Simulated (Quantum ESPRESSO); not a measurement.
# LiF, rock salt type, strained in the (001) plane, stepped through biaxial strain in the plane, part 3 of 6

What law, if any, do the results for LiF, rock salt type, strained in the (001) plane follow against biaxial strain in the plane?

Quantum ESPRESSO 7.5; plane-wave DFT, PBE, GBRV ultrasoft pseudopotentials.

So far. Step 2 (Relaxing cell and ions of the reference):  The last row is no step: it is a fresh SCF in the final cell with a new plane-wave basis, +0 meV from the row before. Step 3 (Relaxing cell and ions, -4 %):  The last row is no step: it is a fresh SCF in the final cell with a new plane-wave basis, -0 meV from the row before.

The structure was built from a prototype and need not be the compound's stable phase.

### Step 5. Complex band structure, -4 %

Level of this step: complex band structure by pwcond; plane-wave DFT, PBE, GBRV ultrasoft pseudopotentials (Quantum ESPRESSO).

pwcond with ikind = 0 solves for the decaying states at each energy.

Contents of m0.cbs.in:

```
&inputcond
  outdir = './out'
  prefixl = 'm0.scf'
  band_file = 'm0.cbs'
  ikind = 0
  ewind = 4.0
  epsproj = 1e-05
  nz1 = 7
  energy0 = 10.95
  denergy = -0.15
/
3
  0.00000000 0.00000000 1.00000000
  0.50000000 0.00000000 1.00000000
  0.50000000 0.50000000 1.00000000
81
```

Command:

```bash
OMP_NUM_THREADS=1 mpirun -n 4 pwcond.x -in m0.cbs.in > m0.cbs.out
```

Log:

```text
[banner, memory and clock lines left out]
Program PWCOND v.7.5 starts

          URL

     ./out/m0.scf.save/

     IMPORTANT: XC functional enforced from input :
     Exchange-correlation= PBE
                           (   1   4   3   4   0   0   0)
     Any further DFT definition will be discarded
     Please, verify this is what you really want

     Reading collected, re-writing distributed wavefunctions

===== INPUT FILE containing the left lead =====

     GEOMETRY:

     lattice parameter (alat)  =       5.2157  a.u.
     the volume                =     217.2418 (a.u.)^3
     the cross section         =      27.2034 (a.u.)^2
     l of the unit cell        =       1.5311 (alat)
     number of atoms/cell      =            4
     number of atomic types    =            2

     crystal axes: (cart. coord. in units of alat)
               a(1) = (  1.0000  0.0000  0.0000 )
               a(2) = (  0.0000  1.0000  0.0000 )
               a(3) = (  0.0000  0.0000  1.5311 )

   Cartesian axes

     site n.     atom                  positions (alat units)
          1        Li     tau(  1)=(  0.0000  0.0000  1.5311  )
          2        F      tau(  2)=(  0.5000  0.5000  1.5311  )
          3        Li     tau(  3)=(  0.5000  0.5000  0.7656  )
          4        F      tau(  4)=(  0.0000  0.0000  0.7656  )

     nr1s                      =           24
     nr2s                      =           24
     nr3s                      =           36
     nr1sx                     =           24
     nr2sx                     =           24
     nr3sx                     =           36
     nr1                       =           24
     nr2                       =           24
     nr3                       =           36
     nr1x                      =           24
     nr2x                      =           24
     nr3x                      =           36

 _______________________________
  Radii of nonlocal spheres:

     type       ibeta     ang. mom.          radius (alat units)
       Li         1         0                    0.3866
       Li         2         0                    0.3866
       Li         3         0                    0.3866
       Li         4         1                    0.3866
       Li         5         1                    0.3866
       F          1         0                    0.2707
       F          2         0                    0.2707
       F          3         1                    0.2707
       F          4         1                    0.2707
----- General information -----

----- Complex band structure calculation -----

     nrx                       =           24
     nry                       =           24
     nz1                       =            7

     energy0               =         1.1E+01
     denergy               =        -1.5E-01
     nenergy               =         81
     ecut2d                =         4.0E+01
     ewind                 =         4.0E+00
     epsproj               =         1.0E-05

     number of k_|| points=    3
                       cryst. coord.
        k(    1) = (   0.0000000   0.0000000), wk =   0.3333333
        k(    2) = (   0.5000000   0.0000000), wk =   0.3333333
        k(    3) = (   0.5000000   0.5000000), wk =   0.3333333
----- Information about left lead -----

     nocros                   =           17
     noins                    =           17
     norb                     =           51
     norbf                    =           51
     nrz                      =           36

      iorb      type   ibeta   ang. mom.   m       position (alat)
        1        1       1        0        1   taunew(   1)=(  0.0000  0.0000  0.0000)
        2        1       2        0        1   taunew(   2)=(  0.0000  0.0000  0.0000)
        3        1       3        0        1   taunew(   3)=(  0.0000  0.0000  0.0000)
        4        1       4        1        1   taunew(   4)=(  0.0000  0.0000  0.0000)
        5        1       4        1        2   taunew(   5)=(  0.0000  0.0000  0.0000)
        6        1       4        1        3   taunew(   6)=(  0.0000  0.0000  0.0000)
        7        1       5        1        1   taunew(   7)=(  0.0000  0.0000  0.0000)
        8        1       5        1        2   taunew(   8)=(  0.0000  0.0000  0.0000)
        9        1       5        1        3   taunew(   9)=(  0.0000  0.0000  0.0000)
       10        2       1        0        1   taunew(  10)=(  0.5000  0.5000  0.0000)
       11        2       2        0        1   taunew(  11)=(  0.5000  0.5000  0.0000)
       12        2       3        1        1   taunew(  12)=(  0.5000  0.5000  0.0000)
       13        2       3        1        2   taunew(  13)=(  0.5000  0.5000  0.0000)
       14        2       3        1        3   taunew(  14)=(  0.5000  0.5000  0.0000)
       15        2       4        1        1   taunew(  15)=(  0.5000  0.5000  0.0000)
       16        2       4        1        2   taunew(  16)=(  0.5000  0.5000  0.0000)
       17        2       4        1        3   taunew(  17)=(  0.5000  0.5000  0.0000)
       18        1       1        0        1   taunew(  18)=(  0.5000  0.5000  0.7656)
       19        1       2        0        1   taunew(  19)=(  0.5000  0.5000  0.7656)
       20        1       3        0        1   taunew(  20)=(  0.5000  0.5000  0.7656)
       21        1       4        1        1   taunew(  21)=(  0.5000  0.5000  0.7656)
       22        1       4        1        2   taunew(  22)=(  0.5000  0.5000  0.7656)
       23        1       4        1        3   taunew(  23)=(  0.5000  0.5000  0.7656)
       24        1       5        1        1   taunew(  24)=(  0.5000  0.5000  0.7656)
       25        1       5        1        2   taunew(  25)=(  0.5000  0.5000  0.7656)
       26        1       5        1        3   taunew(  26)=(  0.5000  0.5000  0.7656)
       27        2       1        0        1   taunew(  27)=(  0.0000  0.0000  0.7656)
       28        2       2        0        1   taunew(  28)=(  0.0000  0.0000  0.7656)
       29        2       3        1        1   taunew(  29)=(  0.0000  0.0000  0.7656)
       30        2       3        1        2   taunew(  30)=(  0.0000  0.0000  0.7656)
       31        2       3        1        3   taunew(  31)=(  0.0000  0.0000  0.7656)
       32        2       4        1        1   taunew(  32)=(  0.0000  0.0000  0.7656)
       33        2       4        1        2   taunew(  33)=(  0.0000  0.0000  0.7656)
       34        2       4        1        3   taunew(  34)=(  0.0000  0.0000  0.7656)
       35        1       1        0        1   taunew(  35)=(  0.0000  0.0000  1.5311)
       36        1       2        0        1   taunew(  36)=(  0.0000  0.0000  1.5311)
       37        1       3        0        1   taunew(  37)=(  0.0000  0.0000  1.5311)
       38        1       4        1        1   taunew(  38)=(  0.0000  0.0000  1.5311)
       39        1       4        1        2   taunew(  39)=(  0.0000  0.0000  1.5311)
       40        1       4        1        3   taunew(  40)=(  0.0000  0.0000  1.5311)
       41        1       5        1        1   taunew(  41)=(  0.0000  0.0000  1.5311)
       42        1       5        1        2   taunew(  42)=(  0.0000  0.0000  1.5311)
       43        1       5        1        3   taunew(  43)=(  0.0000  0.0000  1.5311)
       44        2       1        0        1   taunew(  44)=(  0.5000  0.5000  1.5311)
       45        2       2        0        1   taunew(  45)=(  0.5000  0.5000  1.5311)
       46        2       3        1        1   taunew(  46)=(  0.5000  0.5000  1.5311)
       47        2       3        1        2   taunew(  47)=(  0.5000  0.5000  1.5311)
       48        2       3        1        3   taunew(  48)=(  0.5000  0.5000  1.5311)
       49        2       4        1        1   taunew(  49)=(  0.5000  0.5000  1.5311)
       50        2       4        1        2   taunew(  50)=(  0.5000  0.5000  1.5311)
       51        2       4        1        3   taunew(  51)=(  0.5000  0.5000  1.5311)
    k slab    z(k)  z(k+1)     crossing(iorb=1,norb)
    1   0.0000 0.0425 0.0425   111111111111111110000000000000000000000000000000000
    2   0.0425 0.0851 0.0425   111111111111111110000000000000000000000000000000000
    3   0.0851 0.1276 0.0425   111111111111111110000000000000000000000000000000000
    4   0.1276 0.1701 0.0425   111111111111111110000000000000000000000000000000000
    5   0.1701 0.2127 0.0425   111111111111111110000000000000000000000000000000000
    6   0.2127 0.2552 0.0425   111111111111111110000000000000000000000000000000000
    7   0.2552 0.2977 0.0425   111111111111111110000000000000000000000000000000000
    8   0.2977 0.3402 0.0425   111111111000000000000000000000000000000000000000000
    9   0.3402 0.3828 0.0425   111111111000000001111111110000000000000000000000000
   10   0.3828 0.4253 0.0425   111111111000000001111111110000000000000000000000000
   11   0.4253 0.4678 0.0425   000000000000000001111111110000000000000000000000000
   12   0.4678 0.5104 0.0425   000000000000000001111111111111111100000000000000000
   13   0.5104 0.5529 0.0425   000000000000000001111111111111111100000000000000000
   14   0.5529 0.5954 0.0425   000000000000000001111111111111111100000000000000000
   15   0.5954 0.6380 0.0425   000000000000000001111111111111111100000000000000000
   16   0.6380 0.6805 0.0425   000000000000000001111111111111111100000000000000000
   17   0.6805 0.7230 0.0425   000000000000000001111111111111111100000000000000000
   18   0.7230 0.7656 0.0425   000000000000000001111111111111111100000000000000000
   19   0.7656 0.8081 0.0425   000000000000000001111111111111111100000000000000000
   20   0.8081 0.8506 0.0425   000000000000000001111111111111111100000000000000000
   21   0.8506 0.8932 0.0425   000000000000000001111111111111111100000000000000000
   22   0.8932 0.9357 0.0425   000000000000000001111111111111111100000000000000000
   23   0.9357 0.9782 0.0425   000000000000000001111111111111111100000000000000000
   24   0.9782 1.0207 0.0425   000000000000000001111111111111111100000000000000000
   25   1.0207 1.0633 0.0425   000000000000000001111111111111111100000000000000000
   26   1.0633 1.1058 0.0425   000000000000000001111111110000000000000000000000000
   27   1.1058 1.1483 0.0425   000000000000000001111111110000000011111111100000000
   28   1.1483 1.1909 0.0425   000000000000000001111111110000000011111111100000000
   29   1.1909 1.2334 0.0425   000000000000000000000000000000000011111111100000000
   30   1.2334 1.2759 0.0425   000000000000000000000000000000000011111111111111111
   31   1.2759 1.3185 0.0425   000000000000000000000000000000000011111111111111111
   32   1.3185 1.3610 0.0425   000000000000000000000000000000000011111111111111111
   33   1.3610 1.4035 0.0425   000000000000000000000000000000000011111111111111111
   34   1.4035 1.4461 0.0425   000000000000000000000000000000000011111111111111111
   35   1.4461 1.4886 0.0425   000000000000000000000000000000000011111111111111111
   36   1.4886 1.5311 0.0425   000000000000000000000000000000000011111111111111111
 ngper, shell number =           89          15
 ngper, n2d =           89          56
---  E-Ef =   10.9500000  k =    0.0000000   0.0000000
---  ie =          1  ik =          1
 Nchannels of the left tip =            1
 Right moving states:
   k1(2pi/a)   k2(2pi/a)   E-Ef (eV)
   0.4653706  -0.0000000  10.9500000
 Left moving states:
   k1(2pi/a)   k2(2pi/a)   E-Ef (eV)
  -0.4653705  -0.0000000  10.9500000

---  E-Ef =   10.8000000  k =    0.0000000   0.0000000
---  ie =          2  ik =          1
 Nchannels of the left tip =            1
 Right moving states:
   k1(2pi/a)   k2(2pi/a)   E-Ef (eV)
   0.4436356  -0.0000000  10.8000000
 Left moving states:
   k1(2pi/a)   k2(2pi/a)   E-Ef (eV)
  -0.4436355  -0.0000000  10.8000000
[... further energies and points left out ...]
---  E-Ef =   -0.9000000  k =    0.5000000   0.5000000
---  ie =         80  ik =          3
 Nchannels of the left tip =            2
 Right moving states:
   k1(2pi/a)   k2(2pi/a)   E-Ef (eV)
   0.1600686   0.0000000  -0.9000000
   0.1630625  -0.0000000  -0.9000000
 Left moving states:
   k1(2pi/a)   k2(2pi/a)   E-Ef (eV)
  -0.1600686  -0.0000000  -0.9000000
  -0.1630625  -0.0000000  -0.9000000

---  E-Ef =   -1.0500000  k =    0.5000000   0.5000000
---  ie =         81  ik =          3
 Nchannels of the left tip =            0
 Right moving states:
   k1(2pi/a)   k2(2pi/a)   E-Ef (eV)
 Left moving states:
   k1(2pi/a)   k2(2pi/a)   E-Ef (eV)

Note: The following floating-point exceptions are signalling: IEEE_UNDERFLOW_FLAG IEEE_DENORMAL
Note: The following floating-point exceptions are signalling: IEEE_UNDERFLOW_FLAG IEEE_DENORMAL
Note: The following floating-point exceptions are signalling: IEEE_UNDERFLOW_FLAG IEEE_DENORMAL
Note: The following floating-point exceptions are signalling: IEEE_UNDERFLOW_FLAG IEEE_DENORMAL
```

The job ended after 22 s (4 MPI ranks of Intel Xeon Platinum 8488C (Sapphire Rapids), shared host; peak memory 0.22 GiB).

K across = (0, 0) in the cell's reciprocal vectors; values within 0.0025 1/Å of each other count once, columns are sorted by size at each energy, a dash where no further value was kept. The Im kz of the slowest decaying states by energy, zero at the highest filled level of the SCF mesh:

```csv
energy (eV),decay 1 (Å⁻¹),decay 2 (Å⁻¹),decay 3 (Å⁻¹)
-1.050,0.34,1.54,2.20
-0.450,1.52,2.16,2.18
0.000,0.378,1.50,2.13
0.450,0.342,0.713,1.49
1.050,0.504,0.934,1.48
1.500,0.587,1.04,1.47
1.950,0.652,1.13,1.47
2.550,0.717,1.22,1.49
3.000,0.753,1.28,1.52
3.450,0.777,1.33,1.61
4.050,0.794,1.39,1.58
4.500,0.795,1.43,1.56
4.950,0.786,1.48,1.54
5.550,0.76,1.51,1.54
6.000,0.73,1.50,1.6
6.450,0.691,1.48,1.69
7.050,0.625,1.46,1.64
7.500,0.562,1.45,1.61
7.950,0.484,1.43,1.57
8.550,0.34,1.41,1.52
9.000,0.139,1.39,1.48
9.450,1.38,1.44,1.64
10.050,1.35,1.38,1.61
10.500,1.33,1.34,1.60
```

K across = (1/2, 0) in the cell's reciprocal vectors; values within 0.0025 1/Å of each other count once, columns are sorted by size at each energy, a dash where no further value was kept. Table of Im kz of the slowest decaying states by energy, zero at the highest filled level of the SCF mesh:

```csv
energy (eV),decay 1 (Å⁻¹),decay 2 (Å⁻¹),decay 3 (Å⁻¹)
-1.05,1.44,1.71,-
-0.75,1.32,1.71,-
-0.45,1.1,1.70,-
-0.15,0.27,0.859,1.70
0.00,0.333,1.09,1.70
0.30,0.422,1.28,1.69
0.60,0.486,1.37,1.68
0.90,0.534,1.42,1.68
1.20,0.573,1.47,1.67
1.50,0.604,1.50,1.66
1.80,0.63,1.52,1.65
2.25,0.66,1.54,1.64
2.55,0.676,1.55,1.63
2.85,0.689,1.56,1.62
3.15,0.699,1.57,1.61
3.45,0.707,1.57,1.60
3.75,0.712,1.57,1.59
4.20,0.717,1.57,2.80
4.50,0.718,1.56,1.57
4.80,0.717,1.55,1.57
5.10,0.715,1.54,1.57
5.40,0.711,1.53,1.56
5.70,0.705,1.52,1.56
6.15,0.693,1.50,1.55
6.45,0.683,1.49,1.54
6.75,0.672,1.47,1.54
7.05,0.658,1.46,1.53
7.35,0.643,1.45,1.52
7.65,0.625,1.43,1.51
8.10,0.594,1.41,1.50
8.40,0.57,1.40,1.48
8.70,0.543,1.39,1.47
9.00,0.511,1.37,1.46
9.30,0.475,1.36,1.45
9.60,0.432,1.34,1.44
10.05,0.35,1.32,1.42
10.35,0.274,1.30,1.40
10.65,0.154,1.29,1.39
10.95,1.27,1.37,2.42
```

K across = (1/2, 1/2) in the cell's reciprocal vectors; values within 0.0025 1/Å of each other count once, columns are sorted by size at each energy, a dash where no further value was kept. Table of Im kz of the slowest decaying states by energy, zero at the highest filled level of the SCF mesh:

```csv
energy (eV),decay 1 (Å⁻¹),decay 2 (Å⁻¹),decay 3 (Å⁻¹)
-1.050,0.393,0.402,2.72
-0.450,0.574,0.601,2.69
0.000,0.694,0.738,2.66
0.450,0.765,0.826,2.63
1.050,0.837,0.899,2.59
1.500,0.879,0.936,2.56
1.950,0.915,0.964,2.53
2.550,0.953,0.992,2.49
3.000,0.976,1.01,2.46
3.450,0.996,1.02,2.42
4.050,1.02,1.03,2.38
4.500,1.03,1.03,2.35
4.950,1.04,1.04,2.31
5.550,1.04,1.06,2.26
6.000,1.04,1.06,2.22
6.450,1.03,1.07,2.18
7.050,1.03,1.08,2.12
7.500,1.02,1.08,2.07
7.950,1.02,1.09,2.02
8.550,1.00,1.10,1.96
9.000,0.993,1.10,1.90
9.450,0.981,1.11,1.84
10.050,0.963,1.13,1.74
10.500,0.948,1.15,1.66
```

(Part 3 of 6 ends here.)

[Logs are printed without paths, hosts, clocks, repeated set-up lines and the standing remarks that a program may print on its own settings, such as how far it seeks lower states.]

[Hosts, paths, dates, database ids (printed as entryN), source tags and the programs' standing remarks are cut or masked in the printed files.]

[Maps of the electrostatic potential energy from the unnamed code leave out the sawtooth potential of an applied field or a dipole correction, so their vacuum need not be flat; planar profiles and work functions include it.]
